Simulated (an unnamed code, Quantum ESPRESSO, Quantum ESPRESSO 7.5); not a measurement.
## Evanescent states of ZrO2, fluorite type, lattice constant set to 5.12 Å

Wanted: the complex band structure of ZrO2, fluorite type, lattice constant set to 5.12 Å, as for a tunnel barrier.

Calculated with Quantum ESPRESSO 7.5; plane-wave DFT, PBE, GBRV ultrasoft pseudopotentials (cross-check by the unnamed code with PAW datasets).

## Step 1: The starting structure

The structure is cubic, space group Fm-3m (No. 225). The conventional cell has a = 5.120 Å, b = 5.120 Å, c = 5.120 Å, α = 90.00°, β = 90.00°, γ = 90.00°. Zr has 8 O at 2.22 Å nearest. Nearest to O lie 4 Zr at 2.22 Å. Farther neighbours and most contacts between anions are not listed.

As a file:

```cif
data_structure
_symmetry_space_group_name_H-M 'P 1'
_symmetry_Int_Tables_number 1
_cell_length_a 3.6204
_cell_length_b 3.6204
_cell_length_c 5.1200
_cell_angle_alpha 90.000
_cell_angle_beta 90.000
_cell_angle_gamma 90.000
_cell_volume 67.11
loop_
_atom_site_label
_atom_site_type_symbol
_atom_site_fract_x
_atom_site_fract_y
_atom_site_fract_z
_atom_site_occupancy
Zr1 Zr 0.00000 0.00000 0.00000 1
O2 O 0.50000 0.00000 0.25000 1
O3 O 0.00000 0.50000 0.25000 1
Zr4 Zr 0.50000 0.50000 0.50000 1
O5 O 0.50000 0.00000 0.75000 1
O6 O 0.00000 0.50000 0.75000 1
```

## Step 2: Ground state

pwcond needs a cell whose third axis lies along the current and stands perpendicular to the other two.

Input file scf.in:

```
&control
  prefix = 'scf'
  outdir = './out'
  pseudo_dir = './pseudo'
  calculation = 'scf'
  tprnfor = .true.
/
&system
  ibrav = 0
  nat = 6
  ntyp = 2
  ecutwfc = 40
  ecutrho = 200
  occupations = 'fixed'
  nbnd = 28
/
&electrons
  conv_thr = 1e-09
  mixing_beta = 0.6
  electron_maxstep = 120
/
ATOMIC_SPECIES
  Zr  91.2240  zr_pbe_v1.uspp.F.UPF
  O   15.9990  o_pbe_v1.2.uspp.F.UPF
CELL_PARAMETERS angstrom
  3.62038671967512 0.00000000000000 0.00000000000000
  0.00000000000000 3.62038671967512 0.00000000000000
  0.00000000000000 0.00000000000000 5.12000000000000
ATOMIC_POSITIONS crystal
  Zr  0.000000000000 0.000000000000 0.000000000000
  O   0.500000000000 0.000000000000 0.250000000000
  O   0.000000000000 0.500000000000 0.250000000000
  Zr  0.500000000000 0.500000000000 0.500000000000
  O   0.500000000000 0.000000000000 0.750000000000
  O   0.000000000000 0.500000000000 0.750000000000
K_POINTS automatic
  6 6 6 0 0 0
```

Run with:

```sh
OMP_NUM_THREADS=1 mpirun -n 2 pw.x -nk 2 -in scf.in > scf.out
```

The log of the run:

```text
Program PWSCF v.7.5 starts
[citation notice left out]

     Parallel version (MPI & OpenMP), running on       2 processor cores
     Number of MPI processes:                 2
     Threads/MPI process:                     1

     MPI processes distributed on     1 nodes
[...]
Current dimensions of program PWSCF are:
     Max number of different atomic species (ntypx) = 10
     Max number of k-points (npk) =  40000
     Max angular momentum in pseudopotentials (lmaxx) =  4
     Found identity + ( -0.5000 -0.5000 -0.5000) symmetry
     This is a supercell, fractional translations are disabled
     Message from routine setup:
     using ibrav=0 with symmetry is DISCOURAGED, use correct ibrav instead

     K-points division:     npool     =       2
     Subspace diagonalization in iterative solution of the eigenvalue problem:
     a serial algorithm will be used

     G-vector sticks info
     --------------------
     sticks:   dense  smooth     PW     G-vecs:    dense   smooth      PW
     Sum         749     593    185                21695    15567    2701

     Using Slab Decomposition

     bravais-lattice index     =            0
     lattice parameter (alat)  =       6.8415  a.u.
     unit-cell volume          =     452.8731 (a.u.)^3
     number of atoms/cell      =            6
     number of atomic types    =            2
     number of electrons       =        48.00
     number of Kohn-Sham states=           28
     kinetic-energy cutoff     =      40.0000  Ry
     charge density cutoff     =     200.0000  Ry
     scf convergence threshold =      1.0E-09
     mixing beta               =       0.6000
     number of iterations used =            8  plain     mixing
     Exchange-correlation= SLA  PW   PBE  PBE
                           (   1   4   3   4   0   0   0)

     celldm(1)=   6.841539  celldm(2)=   0.000000  celldm(3)=   0.000000
     celldm(4)=   0.000000  celldm(5)=   0.000000  celldm(6)=   0.000000

     crystal axes: (cart. coord. in units of alat)
               a(1) = (   1.000000   0.000000   0.000000 )
               a(2) = (   0.000000   1.000000   0.000000 )
               a(3) = (   0.000000   0.000000   1.414214 )

     reciprocal axes: (cart. coord. in units 2 pi/alat)
               b(1) = (  1.000000  0.000000  0.000000 )
               b(2) = (  0.000000  1.000000  0.000000 )
               b(3) = (  0.000000  0.000000  0.707107 )

     PseudoPot. # 1 for Zr read from file:
     ./pseudo/zr_pbe_v1.uspp.F.UPF
     Pseudo is Ultrasoft + core correction, Zval = 12.0
     Generated by new atomic code, or converted to UPF format
     Using radial grid of  887 points,  6 beta functions with:
                l(1) =   0
                l(2) =   0
                l(3) =   1
                l(4) =   1
                l(5) =   2
                l(6) =   2
     Q(r) pseudized with  6 coefficients,  rinner =    1.200   1.200   1.200
                                                       1.200   1.200

     PseudoPot. # 2 for O  read from file:
     ./pseudo/o_pbe_v1.2.uspp.F.UPF
     Pseudo is Ultrasoft + core correction, Zval =  6.0
     Generated by new atomic code, or converted to UPF format
     Using radial grid of  737 points,  5 beta functions with:
                l(1) =   0
                l(2) =   0
                l(3) =   1
                l(4) =   1
                l(5) =   2
     Q(r) pseudized with  8 coefficients,  rinner =    0.900   0.900   0.900
                                                       0.900   0.900

     atomic species   valence    mass     pseudopotential
     Zr               12.00    91.22400     Zr( 1.00)
     O                 6.00    15.99900     O ( 1.00)

     16 Sym. Ops., with inversion, found

   Cartesian axes

     site n.     atom                  positions (alat units)
         1        Zr     tau(   1) = (   0.0000000   0.0000000   0.0000000  )
         2        O      tau(   2) = (   0.5000000   0.0000000   0.3535534  )
         3        O      tau(   3) = (   0.0000000   0.5000000   0.3535534  )
         4        Zr     tau(   4) = (   0.5000000   0.5000000   0.7071068  )
         5        O      tau(   5) = (   0.5000000   0.0000000   1.0606602  )
         6        O      tau(   6) = (   0.0000000   0.5000000   1.0606602  )

     number of k points=    40
                       cart. coord. in units 2pi/alat
        k(    1) = (   0.0000000   0.0000000   0.0000000), wk =   0.0092593
        k(    2) = (   0.0000000   0.0000000   0.1178511), wk =   0.0185185
        k(    3) = (   0.0000000   0.0000000   0.2357023), wk =   0.0185185
        k(    4) = (   0.0000000   0.0000000  -0.3535534), wk =   0.0092593
        k(    5) = (   0.0000000   0.1666667   0.0000000), wk =   0.0370370
        k(    6) = (   0.0000000   0.1666667   0.1178511), wk =   0.0740741
        k(    7) = (   0.0000000   0.1666667   0.2357023), wk =   0.0740741
        k(    8) = (   0.0000000   0.1666667  -0.3535534), wk =   0.0370370
        k(    9) = (   0.0000000   0.3333333   0.0000000), wk =   0.0370370
        k(   10) = (   0.0000000   0.3333333   0.1178511), wk =   0.0740741
[...]
k(   40) = (  -0.5000000  -0.5000000  -0.3535534), wk =   0.0092593

     Dense  grid:    21695 G-vectors     FFT dimensions: (  32,  32,  45)

     Smooth grid:    15567 G-vectors     FFT dimensions: (  27,  27,  40)

     Estimated max dynamical RAM per process >      67.65 MB

     Estimated total dynamical RAM >     130.01 MB

     Check: negative core charge=   -0.000004

     Initial potential from superposition of free atoms

     starting charge      47.9957, renormalised to      48.0000

     negative rho (up, down):  1.253E-01 0.000E+00
     Starting wfcs are   42 randomized atomic wfcs

     total cpu time spent up to now is        1.0 secs

     per-process dynamical memory:    39.8 Mb

     Self-consistent Calculation

     iteration #  1     ecut=    40.00 Ry     beta= 0.60
     Davidson diagonalization with overlap
     ethr =  1.00E-02,  avg # of iterations =  2.0

     negative rho (up, down):  1.296E-01 0.000E+00

     total cpu time spent up to now is        2.3 secs

     total energy              =    -327.37924278 Ry
     estimated scf accuracy    <       2.32534694 Ry

     iteration #  2     ecut=    40.00 Ry     beta= 0.60
[...]
negative rho (up, down):  1.308E-01 0.000E+00

[...]
total energy              =    -327.83489994 Ry
     estimated scf accuracy    <       2.79592891 Ry

     iteration #  3     ecut=    40.00 Ry     beta= 0.60
[...]
negative rho (up, down):  1.325E-01 0.000E+00

[...]
total energy              =    -328.39521993 Ry
     estimated scf accuracy    <       0.01679714 Ry

     iteration #  4     ecut=    40.00 Ry     beta= 0.60
[...]
negative rho (up, down):  1.335E-01 0.000E+00

[...]
total energy              =    -328.40065744 Ry
     estimated scf accuracy    <       0.02067376 Ry

     iteration #  5     ecut=    40.00 Ry     beta= 0.60
[...]
negative rho (up, down):  1.346E-01 0.000E+00

[...]
total energy              =    -328.40385757 Ry
     estimated scf accuracy    <       0.00033534 Ry

     iteration #  6     ecut=    40.00 Ry     beta= 0.60
[...]
negative rho (up, down):  1.344E-01 0.000E+00

[...]
total energy              =    -328.40425548 Ry
     estimated scf accuracy    <       0.00232578 Ry

     iteration #  7     ecut=    40.00 Ry     beta= 0.60
[...]
negative rho (up, down):  1.343E-01 0.000E+00

[...]
total energy              =    -328.40429396 Ry
     estimated scf accuracy    <       0.00049676 Ry

     iteration #  8     ecut=    40.00 Ry     beta= 0.60
[...]
negative rho (up, down):  1.343E-01 0.000E+00

[...]
total energy              =    -328.40426575 Ry
     estimated scf accuracy    <       0.00019737 Ry

     iteration #  9     ecut=    40.00 Ry     beta= 0.60
[...]
negative rho (up, down):  1.342E-01 0.000E+00

[...]
total energy              =    -328.40425742 Ry
     estimated scf accuracy    <       0.00005383 Ry

     iteration # 10     ecut=    40.00 Ry     beta= 0.60
[...]
negative rho (up, down):  1.342E-01 0.000E+00

[...]
total energy              =    -328.40427345 Ry
     estimated scf accuracy    <       0.00000186 Ry

     iteration # 11     ecut=    40.00 Ry     beta= 0.60
[...]
negative rho (up, down):  1.342E-01 0.000E+00

[...]
total energy              =    -328.40427395 Ry
     estimated scf accuracy    <       0.00000002 Ry

     iteration # 12     ecut=    40.00 Ry     beta= 0.60
[...]
negative rho (up, down):  1.342E-01 0.000E+00

[...]
total energy              =    -328.40427392 Ry
     estimated scf accuracy    <       0.00000023 Ry

     iteration # 13     ecut=    40.00 Ry     beta= 0.60
[...]
negative rho (up, down):  1.342E-01 0.000E+00

[...]
total energy              =    -328.40427395 Ry
     estimated scf accuracy    <          3.3E-09 Ry

     iteration # 14     ecut=    40.00 Ry     beta= 0.60
[...]
negative rho (up, down):  1.342E-01 0.000E+00

[...]
End of self-consistent calculation

          k = 0.0000 0.0000 0.0000 (  1923 PWs)   bands (ev):

   -36.2159 -36.1590 -14.7109 -14.1939 -14.1939 -14.0317 -14.0317 -14.0317
    -6.1182  -4.7827  -4.0935  -3.6116   6.1427   6.8326   6.8326   6.8326
     8.8444   8.8444  10.4784  10.4784  11.4364  11.4364  11.4364  11.9621
    15.2789  15.2789  15.7054  16.6094

          k = 0.0000 0.0000 0.1179 (  1931 PWs)   bands (ev):

   -36.2121 -36.1628 -14.6711 -14.1832 -14.1832 -14.0842 -14.0427 -14.0427
    -5.9901  -4.7169  -4.2432  -3.7067   6.4121   6.9121   6.9121   7.1056
     8.5628   8.5628  10.7241  10.7241  10.8505  11.4416  11.4545  11.4545
    15.3537  15.5301  15.7924  16.5013

          k = 0.0000 0.0000 0.2357 (  1928 PWs)   bands (ev):

   -36.2017 -36.1732 -14.5589 -14.2215 -14.1538 -14.1538 -14.0727 -14.0727
    -5.6381  -4.6368  -4.5297  -3.9510   7.1485   7.1485   7.1691   7.8701
     8.0338   8.0338   9.6091  10.2783  11.1259  11.1259  11.4702  11.4702
    15.5663  15.9102  15.9808  16.2237

          k = 0.0000 0.0000-0.3536 (  1964 PWs)   bands (ev):

   -36.1875 -36.1875 -14.3964 -14.3964 -14.1134 -14.1134 -14.1134 -14.1134
    -5.1475  -5.1474  -4.2544  -4.2543   7.5326   7.5326   7.5326   7.5326
     8.2903   8.2904   8.9905   8.9906  11.3882  11.3882  11.3882  11.3882
    15.8791  15.8791  16.0772  16.0772

          k = 0.0000 0.1667 0.0000 (  1914 PWs)   bands (ev):

   -36.2086 -36.1592 -14.6476 -14.2778 -14.1792 -14.1436 -14.0555 -14.0387
    -5.8740  -4.6980  -4.1720  -3.7886   6.4274   6.9763   7.0244   7.3275
     8.5876   8.8736  10.1565  10.6183  10.8502  10.9488  11.4714  11.8395
    15.4874  15.6844  15.8852  16.6129

          k = 0.0000 0.1667 0.1179 (  1931 PWs)   bands (ev):

   -36.2053 -36.1625 -14.6240 -14.2559 -14.2033 -14.1699 -14.0482 -14.0482
    -5.7712  -4.6599  -4.2840  -3.8568   6.6705   7.0851   7.0851   7.5222
     8.4442   8.5679  10.4451  10.7264  10.8388  11.0017  11.0017  11.3780
    15.7052  15.7052  15.9570  16.4761

[...]
highest occupied, lowest unoccupied level (ev):    11.9621   15.2789

!    total energy              =    -328.40427395 Ry
     estimated scf accuracy    <          4.5E-10 Ry

     The total energy is the sum of the following terms:
     one-electron contribution =     -49.54639470 Ry
     hartree contribution      =      54.93222956 Ry
     xc contribution           =     -65.11928666 Ry
     ewald contribution        =    -268.67082215 Ry

     convergence has been achieved in  14 iterations

     negative rho (up, down):  1.342E-01 0.000E+00

     Forces acting on atoms (cartesian axes, Ry/au):

     atom    1 type  1   force =     0.00000000    0.00000000    0.00000000
     atom    2 type  2   force =     0.00000000    0.00000000   -0.00000363
     atom    3 type  2   force =     0.00000000    0.00000000   -0.00000363
     atom    4 type  1   force =     0.00000000    0.00000000    0.00000000
     atom    5 type  2   force =     0.00000000    0.00000000    0.00000363
     atom    6 type  2   force =     0.00000000    0.00000000    0.00000363

     Total force =     0.000007     Total SCF correction =     0.000002
     SCF correction compared to forces is large: reduce conv_thr to get better values

[...]
=------------------------------------------------------------------------------=
   JOB DONE.
=------------------------------------------------------------------------------=
```

Elapsed: 24 s, on 2 MPI ranks of Arm Neoverse V2, shared host; peak memory 0.21 GiB.

Numbers from this step:

| Quantity | Value |
| --- | --- |
| free energy | -4468.1678 eV |
| valence top, on the run's zero | 11.96 eV |
| conduction bottom, on the run's zero | 15.28 eV |
| gap by band count | 3.317 eV |

The run needed 14 iterations to bring the estimated error under 1e-09 Ry.

(Part 1 of 4 ends here.)

[Logs are printed without paths, hosts, clocks, repeated set-up lines and the standing remarks that a program may print on its own settings, such as how far it seeks lower states.]

[Hosts, paths, dates, database ids (printed as entryN), source tags and the programs' standing remarks are cut or masked in the printed files.]

[Maps of the electrostatic potential energy from the unnamed code leave out the sawtooth potential of an applied field or a dipole correction, so their vacuum need not be flat; planar profiles and work functions include it.]
